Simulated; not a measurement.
# CdC2 (built on the sites of a database entry of MgC2), mode at Γ of 64.1i cm⁻¹, pattern of space group no. 102: energy from the parent against largest atomic shift, fitted and tested on a withheld row

System: CdC2 (built on the sites of a database entry of MgC2), mode at Γ of 64.1i cm⁻¹, pattern of space group no. 102, 2 Cd and 4 C in the cell. Cell as run: a = 3.965, b = 3.965, c = 5.913 Å, angles 90.0, 90.0, 90.0°, 6 atoms. From the study “CdC2 (built on the sites of a database entry of MgC2): following an unstable mode”.

Method: DFT PBE, scalar-relativistic, plane waves, norm-conserving pseudopotentials. Settings shared by all rows: cutoff 1115.67 eV. Of the 4 patterns followed to their end from this parent, this one ends 0.543 meV/atom above the lowest, Pmn2_1. Another end point lies within 1 meV/atom; how such a difference moves with mesh and cutoff was not tested. Each path keeps the symmetry of its pattern, so a lower phase may lie along a pattern not tried. The q mesh stands for a supercell only 7.9 Å across, so branches between the solved wavevectors are rough. The starting cell was built on a prototype and not taken from a measurement, so the phase need not exist.

The table, with one value held back:

```
largest atomic shift (Å)  energy from the parent (meV/atom)
                       0                              0.000
                    0.04                                  ?
                    0.08                             -0.453
                    0.14                             -1.278
                    0.22                             -2.531
                    0.32                             -2.564
                    0.45                              7.105
```

**Question.** Choose a law, fit it, and give the withheld energy from the parent (largest atomic shift = 0.04 Å).

**Law.** Measured from the parent, where it is zero, the energy is expanded in even powers of the amplitude, as for a mode whose two signs are alike. In symbols, E = c2 u² + c4 u⁴ + c6 u⁶, with energy from the parent in meV/atom.

**Fit.** Least squares on 5 rows gives c2 = -73.5549, c4 = 409.559 and c6 = 626.872.

```
largest atomic shift (Å)  computed      fit  computed − fit
                    0.08    -0.453  -0.4538          0.0008
                    0.14    -1.278  -1.2796          0.0016
                    0.22    -2.531  -2.5296         -0.0014
                    0.32    -2.564  -2.5644          0.0004
                    0.45     7.105   7.1050          0.0000
```

The quadratic term is negative, so the parent is unstable along this mode; the fit's minimum lies at u = 0.276 Å, 2.95 meV/atom down.

**Prediction.** At largest atomic shift = 0.04 Å the law predicts -0.1166 meV/atom. The computed value is -0.116 meV/atom, within one unit of its last digit of the prediction. The row lies between zero, where the law vanishes, and the first fitted row, so this is an interpolation. The miss is of the size of the rounding of the printed values.

Wall times in the study that this comes from, which may hold more runs than are used here (PBE, CdC2, 6 atoms, cutoff 1115.7 eV), all on 8 threads of Intel Xeon 6975P-C (Granite Rapids), shared host:

| run | k-mesh | q-mesh | runs | wall time |
| --- | --- | --- | --- | --- |
| SCF | 4×4×4 | – | 1 | 0.75 s |
| cell relaxation | 6×6×4 | – | 2 | 6.3 to 11 s each |
| cell relaxation | 8×8×4 | – | 4 | 4.8 to 57 s each |
| DFPT phonons | 8×8×4 | – | 1 | 83 s |
| DFPT phonons | 8×8×4 | 2×2×2 | 1 | 3.1 min |
| SCF | 8×8×4 | – | 28 | 1.9 to 6.6 s each |
| cell relaxation | 4×6×6 | – | 3 | 6.2 to 17 s each |
| DFPT phonons | 4×6×6 | – | 3 | 84 s to 1.9 min each |

[Logs are printed without paths, hosts, clocks, repeated set-up lines and the standing remarks that a program may print on its own settings, such as how far it seeks lower states.]

[Hosts, paths, dates, database ids (printed as entryN), source tags and the programs' standing remarks are cut or masked in the printed files.]
